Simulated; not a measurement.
# One crystal, many levels of theory: CsH (rocksalt (001) film, 5 layers)

Wanted: a ladder of band gaps for CsH (rocksalt (001) film, 5 layers), cheapest first.

Calculated with an electronic-structure code; density functionals, hybrids and G0W0, plane waves, PAW.

## (1) Set-up

The cell holds 10 atoms: 5 Cs and 5 H. Cell: a = 4.509 Å, b = 4.509 Å, c = 47.400 Å, α = 90.0°, β = 90.0°, γ = 90.0°. It derives from CsH. Vacuum lies along c.

The structure was relaxed with LDA (ions only). The runs that relaxed it are not among those shown. Spin-orbit coupling is left out unless a step names it. The default PAW set here is soft_2. Its files were made with PBE. The Coulomb interaction is cut off across the vacuum.

## (2) LDA on the 4×4×1 mesh

Levels along a band path, at the cheap level, show where the edges lie and whether the meshes to come will hold them.

This step: DFT, LDA, plane waves, PAW.

Contents of input.yaml:

```yaml
crystal:
  lattice:
    - [4.5085128368, 0.0, 0.0]
    - [0.0, 4.5085128368, 0.0]
    - [0.0, 0.0, 47.4]
  atoms:
    - { symbol: Cs, position: [0.0, 0.0, 0.3722986079] }
    - { symbol: H, position: [0.5, 0.5, 0.3735148479] }
    - { symbol: Cs, position: [0.5, 0.5, 0.4362516392] }
    - { symbol: H, position: [0.0, 0.0, 0.4354455591] }
    - { symbol: Cs, position: [0.0, 0.0, 0.5] }
    - { symbol: H, position: [0.5, 0.5, 0.5] }
    - { symbol: Cs, position: [0.5, 0.5, 0.5637483608] }
    - { symbol: H, position: [0.0, 0.0, 0.5645544409] }
    - { symbol: Cs, position: [0.0, 0.0, 0.6277013921] }
    - { symbol: H, position: [0.5, 0.5, 0.6264851521] }
  periodic: [true, true, false]
kpoints:
  mp_grid: { grid: [4, 4, 1] }
  band_path:
    path: [[0, 0, 0], [0.5, 0, 0], [0.5, 0.5, 0], [0, 0.5, 0], [0, 0, 0]]
    npoints: 10
hamiltonian:
  xc: lda
scf:
  occupations: { method: fermi_dirac, width: 0.02 }
  n_extra_bands: 7
output:
  eigenvalues: true
  forces: true
  stress: true
  write_density: true
  write_potential: true
  elf: true
  volumetric_format: npy
```

On the command line:

```sh
dft run input.yaml --threads 4 --pin off --max-ram 17510MiB --backend cpu --events-out ev --progress --plain --runs-dir out
```

Numbers of over 12 decimals in the logs are rounded to 6 here.

Log:

```text
scf.n_extra_bands = 7 over 25 filled bands (N_el = 50.0): the run solves 32 bands
Engine: dft, aarch64-unknown-linux-gnu
Pseudopotentials: kind: paw
Pseudopotential: Cs, paw, valence charge 9, recommended cutoff 420 eV (normal), Cs.paw
Pseudopotential: H, paw, valence charge 1, recommended cutoff 420 eV (normal), H.paw
Functional definition: SPW92
  exchange = slater_x
  correlation = pw_c
Crystal: 10 atoms, lattice volume = 963.485 Å³
Basis set: ecut = 420 eV, 18927 PW (Γ)
Bands: 32, of which v1, the nominal top of the filled ones, is band 25 counted from 1 (24 counted from 0)
Symmetry: 16 space group operations
Space group: P4/mmm (ITA 123), of the structure as read, at distance tolerance 9.9e-5 Å
k-points: 6 of 16
Non-local potential: Cs, projectors of the file, l = 0: 3, l = 1: 2, l = 2: 2, l = 3: 2
Non-local potential: H, projectors of the file, l = 0: 2, l = 1: 1
PAW form: soft (Blöchl's): semilocal exchange-correlation on the pseudo side does not see the compensation charge
PAW frozen core: Cs, regenerated for the run's functional, and the local potential with it (the file was generated under x = pbe(κ = 0.804, μ = 0.219515), c = pbe(β = 0.066725))
PAW one-centre angular grid: Cs, 194 points (default); XC on 64 Gauss nodes
PAW one-centre angular grid: H, 110 points (default); XC on 64 Gauss nodes
Initial density: superposition of atomic densities (neutral atoms: chi_scale 0, normalization atom), corrected by the library's trained network
Initial wavefunctions: pseudopotential atomic-orbital guess
Functional: x = slater, c = lda
SCF iter   1: F=—  HF=-27604.188403 eV  |F-HF|=—  |Δ(HF+E_count)|=         —  Δρ=4.39e-3  dr2=2.08e-1  ethr=1.77e-3  ⟨swp⟩=23.7  Hψ=1884  notcnv=0
preconditioner: auto → Resta (q_TF=auto, 1.666 Å⁻¹)  ε∞=1.6  [insulator: Δε(μ)=1.645 eV  Ē_g=9.663 eV  σ=0.020 eV  W_gap=1.00  n_scr=76 (ndim 8)  ℏωp=7.6 eV  f_vac=0.656  D(μ)=0.00/eV (n_scr^D=0)  ε∞_Penn≈1.6  vacuum switching on, ρ_ref=6.8e-3 e/Å³]
SCF iter   2: F=—  HF=-27604.120970 eV  |F-HF|=—  |Δ(HF+E_count)|=   6.74e-2  Δρ=1.16e-3  dr2=1.20e-2  ethr=4.16e-4  ⟨swp⟩=3.0  Hψ=311  notcnv=0  defer=9
SCF iter   3: F=—  HF=-27604.119314 eV  |F-HF|=—  |Δ(HF+E_count)|=   1.66e-3  Δρ=2.52e-4  dr2=7.17e-4  ethr=2.40e-5  ⟨swp⟩=4.0  Hψ=411  notcnv=0  defer=12
SCF iter   4: F=—  HF=-27604.119442 eV  |F-HF|=—  |Δ(HF+E_count)|=   1.28e-4  Δρ=8.01e-5  dr2=5.98e-5  ethr=1.43e-6  ⟨swp⟩=3.2  Hψ=444  notcnv=0  defer=12
SCF iter   5: F=—  HF=-27604.119535 eV  |F-HF|=—  |Δ(HF+E_count)|=   9.27e-5  Δρ=2.07e-5  dr2=4.42e-6  ethr=1.20e-7  ⟨swp⟩=2.8  Hψ=347  notcnv=0  defer=12
SCF iter   6: F=—  HF=-27604.119535 eV  |F-HF|=—  |Δ(HF+E_count)|=   1.21e-7  Δρ=1.07e-5  dr2=2.70e-6  ethr=8.84e-9  ⟨swp⟩=3.2  Hψ=370  notcnv=0  defer=12
SCF iter   7: F=—  HF=-27604.119534 eV  |F-HF|=—  |Δ(HF+E_count)|=   8.94e-7  Δρ=3.45e-6  dr2=2.33e-7  ethr=5.41e-9  ⟨swp⟩=2.2  Hψ=290  notcnv=0  defer=12
SCF iter   8: F=-27604.119534 eV  HF=-27604.119534 eV  |F-HF|=3.79e-9  |Δ(HF+E_count)|=   9.47e-8  Δρ=4.64e-7  dr2=5.11e-9  ethr=2.00e-10  ⟨swp⟩=38.2  Hψ=2040  notcnv=0
SCF 1 converged in 8 iterations: F = -27604.119534 eV  dr2 = 5.11e-9
[...]
NSCF: frozen V_eff on 41 k-points
WARN: The output density's exchange-correlation potential varies sharply where the density is thin. Do not read a vacuum level from v_tot or v_xc, or from such a field of the output density. On a cell that repeats whose density bears no net charge and no dipole along the vacuum's axis use v_es (v_loc + v_h of the components); under efield.dipole_correction with no amplitude use v_es + v_field, which holds any externa [...]
SCF converged after 8 iterations
Free energy (F): -27604.119534 eV
Harris-Foulkes:  -27604.119534 eV  (|F-HF|=3.79e-9)
Internal energy: -27604.119534 eV  (E = F + TS)
E sigma→0 (E₀):  -27604.119534 eV
Fermi energy:    -2.337689 eV
--- Per-component energies (eV) ---
  E_band       = -640.533817
  E_kinetic    = 774.451695
  E_local      = -77850.016284  (includes V_loc(G=0)·N_el)
  E_nonlocal   = 168.903572
  E_hartree    = 38536.544911
  E_xc         = -906.624333
  E_vxc        = -688.644243  (∫ρ·V_xc dr)
  E_paw        = -24516.402825  (= ΣΔE_a)
  E_vpaw       = -118.322032  (= ΣTr[D̂ρ^β])
  E_aug_tail   = -0.005068  (compensation charges beyond the density's cutoff)
  E_ewald      = 36187.676018
  E_core_change = 1.352781  (= ΣΔE_core)
  E_smearing   = -0.000000  (= −TS)
  E_closure    = 0.000000  (closes the sum)
  Σ components = -27604.119534   (vs F -27604.119534, Δ=0.00e0)
--- Forces (eV/Å), atoms counted from 1 ---
  atom   1  Cs     0.00000000     0.00000000    -0.00168976
  atom   2  H      0.00000000     0.00000000    -0.00220837
  atom   3  Cs     0.00000000     0.00000000    -0.00071450
  atom   4  H      0.00000000     0.00000000    -0.00139837
  atom   5  Cs    -0.00000000     0.00000000     0.00000000
  atom   6  H      0.00000000     0.00000000     0.00000000
  atom   7  Cs     0.00000000     0.00000000     0.00071450
  atom   8  H      0.00000000     0.00000000     0.00139837
  atom   9  Cs     0.00000000     0.00000000     0.00168976
  atom  10  H      0.00000000     0.00000000     0.00220837
  max |Σ_I F_I| component: 4.34e-19 eV/Å
--- 2D stress c σ (N/m, compression-positive) ---
       -2.222931       0.000000       0.000000
        0.000000      -2.222931       0.000000
        0.000000       0.000000       0.000000
  P = ½ c Tr σ = -2.2229 N/m
--- Band table (eV; the first three rows and the last of 6) ---
  k-point 0: bands = [... 21 lower, -4.7754, -4.6592, -4.4149, -4.3951, -0.7325 (-0.7338°), -0.7321 (-0.7334°), -0.6257 (-0.6257°), -0.2606 (-0.2605°), ... 3 higher]
  k-point 1: bands = [... 21 lower, -4.2560, -4.2539, -3.9755, -3.9156, -0.6931 (-0.6932°), -0.6283 (-0.6285°), -0.4671 (-0.4671°), -0.1975 (-0.1983°), ... 3 higher]
  k-point 2: bands = [... 21 lower, -3.8718, -3.6039, -3.4789, -3.3141, -1.3571, -1.3277, -0.8769, -0.8331, ... 3 higher]
  k-point 5: bands = [... 21 lower, -4.6162, -4.3290, -4.2161, -4.0591, -0.4287, -0.4287, -0.0096, -0.0096, ... 3 higher]
  ° read free of the cell's end (the report's vacuum.weakly_bound_levels)
```

The job ended after 17 s (4 threads of Arm Neoverse V2, shared host; peak memory 1.4 GiB).

This step gave:

```
filled bands                    : 25
gap                             : 1.957 eV
valence top at                  : X
conduction bottom at            : X
least direct gap                : 1.957 eV
cell height                     : 47.40 Å
thickness between outer atoms   : 12.11 Å
ionisation potential (top face) : 3.314 eV
electron affinity (top face)    : 1.357 eV
```

The gap is direct, at (0.500, 0.000, 0.000).

## (3) LDA+SOC on the 4×4×1 mesh

The many-body steps leave out spin-orbit coupling, so its effect is taken from a two-component run, with twice the bands.

This step: DFT, LDA with spin-orbit coupling, plane waves, PAW.

input.yaml: that of step 2 with these lines changed.

```diff
@@ -20,4 +20,4 @@
   band_path:
-    path: [[0, 0, 0], [0.5, 0, 0], [0.5, 0.5, 0], [0, 0.5, 0], [0, 0, 0]]
-    npoints: 10
+    path: [[0.0, 0.0, 0.0], [0.5, 0.0, 0.0], [0.5, 0.5, 0.0], [0.0, 0.5, 0.0]]
+    npoints: 1
 hamiltonian:
@@ -25,4 +25,7 @@
 scf:
-  occupations: { method: fermi_dirac, width: 0.02 }
-  n_extra_bands: 7
+  occupations: { method: fixed }
+  n_extra_bands: 14
+magnetization:
+  noncollinear: true
+  spin_orbit: true
 output:
```

Log:

```text
[...]
non-collinear run that drives no moment, with spin-orbit: no starting moment large enough to seed its density (crystal.atoms[].spin), no starting occupations that ask for one, no magnetisation constraint and no magnetic field, so the semilocal B_xc is pinned to zero
Crystal: 10 atoms, lattice volume = 963.485 Å³
Basis set: ecut = 420 eV, 18927 PW (Γ)
Bands: 64, of which v1, the nominal top of the filled ones, is band 50 counted from 1 (49 counted from 0)
Symmetry: 16 space group operations + 16 with time reversal
[...]
k-points: 6 of 16
Projection manifold: j_resolved (fully-relativistic pseudo-atomic orbitals)
[...]
atom   9  Cs     0.00000000     0.00000000     0.00103594
  atom  10  H      0.00000000     0.00000000     0.00153522
  max |Σ_I F_I| component: 3.45e-31 eV/Å
--- 2D stress c σ (N/m, compression-positive) ---
       -2.234770       0.000000       0.000000
        0.000000      -2.234770       0.000000
        0.000000       0.000000       0.000000
  P = ½ c Tr σ = -2.2348 N/m
--- Band table (eV; the first three rows and the last of 6) ---
  k-point 0: bands = [... 46 lower, -4.4161, -4.4161, -4.3951, -4.3951, -0.7353 (-0.7366°), -0.7353 (-0.7366°), -0.7348 (-0.7361°), -0.7348 (-0.7361°), ... 10 higher]
  k-point 1: bands = [... 46 lower, -3.9768, -3.9768, -3.9156, -3.9156, -0.6963 (-0.6964°), -0.6963 (-0.6964°), -0.6290 (-0.6292°), -0.6290 (-0.6292°), ... 10 higher]
  k-point 2: bands = [... 46 lower, -3.4803, -3.4803, -3.3148, -3.3148, -1.3573, -1.3573, -1.3279, -1.3279, ... 10 higher]
  k-point 5: bands = [... 46 lower, -4.2188, -4.2188, -4.0620, -4.0620, -0.4342, -0.4342, -0.4267, -0.4267, ... 10 higher]
  ° read free of the cell's end (the report's vacuum.weakly_bound_levels)
[key lines of the parts left out:]
SCF converged after 8 iterations
Magnetization: |M| = 0.0000 μB,  M = (+0.0000, +0.0000, +0.0000) μB
Free energy (F): -27624.633059 eV
Fermi energy:    -3.314836 eV
```

Elapsed: 66 s, on 4 threads; peak memory 3.6 GiB; 4.3 min of CPU time.

This step gave:

```yaml
gap: 1.958 eV
valence_top_at: X
conduction_bottom_at: X
least_direct_gap: 1.958 eV
cell_height: 47.40 Å
thickness_between_outer_atoms: 12.11 Å
ionisation_potential_top_face: 3.315 eV
electron_affinity_top_face: 1.357 eV
```

The gap is that of LDA.

## (4) HSE06 on the 4×4×1 mesh

The screened hybrid is the usual rung above semilocal functionals: a quarter of exact exchange, cut off beyond a few ångström.

This step: DFT, HSE06, plane waves, PAW.

input.yaml: that of step 3 with these lines changed.

```diff
@@ -23,13 +23,8 @@
 hamiltonian:
-  xc: lda
+  xc: hse06
 scf:
   occupations: { method: fixed }
-  n_extra_bands: 14
-magnetization:
-  noncollinear: true
-  spin_orbit: true
+  n_extra_bands: 7
 output:
   eigenvalues: true
-  forces: true
-  stress: true
   write_density: true
```

Log:

```text
[...]
davidson cushion auto → on  (no smearing: the cushion is to keep the highest requested band from converging to the state above it; pin scf.eigensolver.cushion to override)
[...]
k-point 0: bands = [... 21 lower, -5.1048, -5.0881, -4.8134, -4.7540, -0.4995, -0.4987, 0.2917, 0.6243, ... 3 higher]
  k-point 1: bands = [... 21 lower, -4.6759, -4.5919, -4.3686, -4.2744, -0.2028, -0.1934, 0.4193, 0.4926, ... 3 higher]
  k-point 2: bands = [... 21 lower, -4.2835, -4.0125, -3.8737, -3.7221, -0.4698, -0.4507, -0.0268, 0.0065, ... 3 higher]
  k-point 5: bands = [... 21 lower, -5.0463, -4.7523, -4.6288, -4.4754, 0.4871, 0.4871, 0.8850, 0.8850, ... 3 higher]
  the weakly bound empty levels are not read free of the cell's end (exact_exchange)
[key lines of the parts left out:]
Free energy (F): -28459.531372 eV
Fermi energy:    -3.722143 eV
```

It took 5.6 min on 4 threads; peak memory 3.8 GiB.

This step gave:

- gap: 3.223 eV
- valence top at: X
- conduction bottom at: Γ
- least direct gap: 3.252 eV
- ionisation potential (top face): 3.722 eV
- electron affinity (top face): 0.4994 eV

The gap stands +1.27 eV against LDA, and the conduction bottom moves to Γ.

## (5) G0W0@LDA, 4×4×1 mesh, 660 empty bands, screening to 45 eV

G0W0 replaces the xc potential by the self-energy, built once from these orbitals. Only a window of levels is corrected, while the sums run over the empty bands that the input names.

This step: G0W0 on LDA, plane waves, PAW.

input.yaml: that of step 4 with these lines changed.

```diff
@@ -19,15 +19,12 @@
   mp_grid: { grid: [4, 4, 1] }
-  band_path:
-    path: [[0.0, 0.0, 0.0], [0.5, 0.0, 0.0], [0.5, 0.5, 0.0], [0.0, 0.5, 0.0]]
-    npoints: 1
 hamiltonian:
-  xc: hse06
+  xc: lda
 scf:
   occupations: { method: fixed }
-  n_extra_bands: 7
-output:
-  eigenvalues: true
-  write_density: true
-  write_potential: true
-  elf: true
-  volumetric_format: npy
+  convergence: { dr2_threshold: 1.0e-10 }
+gw:
+  n_empty_bands: 660
+  ecut_chi: 45.0
+  qp_bands: [v3, c3]
+  qp_kpoints: band_edges
+  screening: { model: contour_deformation }
```

Log:

```text
[...]
Crystal: 10 atoms, lattice volume = 963.485 Å³
Basis set: ecut = 420 eV, 18927 PW (Γ)
Bands: 35, of which v1, the nominal top of the filled ones, is band 25 counted from 1 (24 counted from 0)
Symmetry: 16 space group operations
[...]
k-points: 6 of 16
[...]
1    24     -3.9756   -13.2726     2.1404    -9.9883  0.7351    -5.1820    -5.1195  root
[...]
5    25     -4.0591   -13.2084     2.2476    -9.8067  0.7274    -5.2829    -5.2132  root
     5    26     -0.4288    -3.5821    -3.3009    -8.0702  0.8066     0.8082     0.7584  root
     5    27     -0.4288    -3.5821    -3.3009    -8.0702  0.8066     0.8082     0.7584  root
     5    28     -0.0096    -3.7688    -3.2425    -8.2296  0.8027     1.2710     1.2086  root
[key lines of the parts left out:]
SCF converged after 10 iterations
Free energy (F): -27604.119534 eV
Fermi energy:    -3.314176 eV
```

Elapsed: 7.2 min, on 4 threads; peak memory 8.9 GiB; 27 min of CPU time.

Numbers from this step:

```
bands summed                                 : 685
plane waves in the screening matrix          : 703
G0W0 gap on the mesh                         : 4.173 eV
k of the valence top                         : 0, -0.5, 0
k of the conduction bottom                   : 0, -0.5, 0
starting gap on the mesh                     : 1.957 eV
least direct G0W0 gap on the computed points : 4.173 eV
```

The gap on the mesh goes from 1.96 eV to 4.17 eV, a correction of +2.22 eV. Between the two edge states, bare exchange in place of the xc potential would open the gap by 7.28 eV, and correlation takes back 5.06 eV.

## (6) The ladder

Times are wall times on 4 threads of Arm Neoverse V2, shared host, good to a factor of about two. G0W0 rows are gaps on the mesh, lowered by the amount that the mesh misses the start's edges, a rough step that assumes the same correction there, and left as they are where G0W0 moved an edge. Each GW time includes its own self-consistent start, and the row with a band path holds that path's cost.

```csv
level,mesh,"empty bands, cutoff",gap (eV),least direct gap (eV),time
LDA,4×4×1,-,1.96,1.96,17 s
LDA+SOC,4×4×1,-,1.96,1.96,66 s
HSE06,4×4×1,-,3.22,3.25,5.6 min
G0W0@LDA,4×4×1,"660, 45 eV",4.17,-,7.2 min
```

## (7) Outcome

```
LDA              : 1.96 eV
LDA+SOC          : 1.96 eV
HSE06            : 3.22 eV
G0W0@LDA         : 4.17 eV (685 bands)
how G0W0 is read : gap on the mesh, lowered by the amount that the mesh misses the start's edges, a rough step that assumes the same correction there
known limits     : not at the basis limit; coarse mesh for a sheet; no spin-orbit coupling
```

No functional comes within 0.25 eV of G0W0@LDA. Of the functionals, HSE06 lies nearest G0W0@LDA (−0.95 eV). Spin-orbit coupling changes the LDA gap by +0.001 eV; only rows marked SOC hold it. Bands and cutoff are finite, so the gap is not at the basis limit. The miss can reach some tenths of an eV and take either sign; the mesh is an error of its own. In a film the band edges may be surface states, so its gap need not approach the bulk's. At these cutoffs the gaps of films stand short of the band limit, often by tenths of an eV, while the trend with thickness is less touched. The mesh in the plane is coarse for a sheet; gap and any exciton binding can still move on denser ones.

[Paths, hosts, dates, memory and timing lines, banners, echoed tables and standing remarks are left out of the program output.]

[Logs are printed without paths, hosts, clocks, repeated set-up lines and the standing remarks that a program may print on its own settings, such as how far it seeks lower states.]

[Runs of the session that timed out or met a known fault of the program may be left out.]

[Cells called generated may have been cut or substituted from an entry of the Crystallography Open Database or the Materials Project.]

[Hosts, paths, dates, database ids (printed as entryN), source tags and the programs' standing remarks are cut or masked in the printed files.]
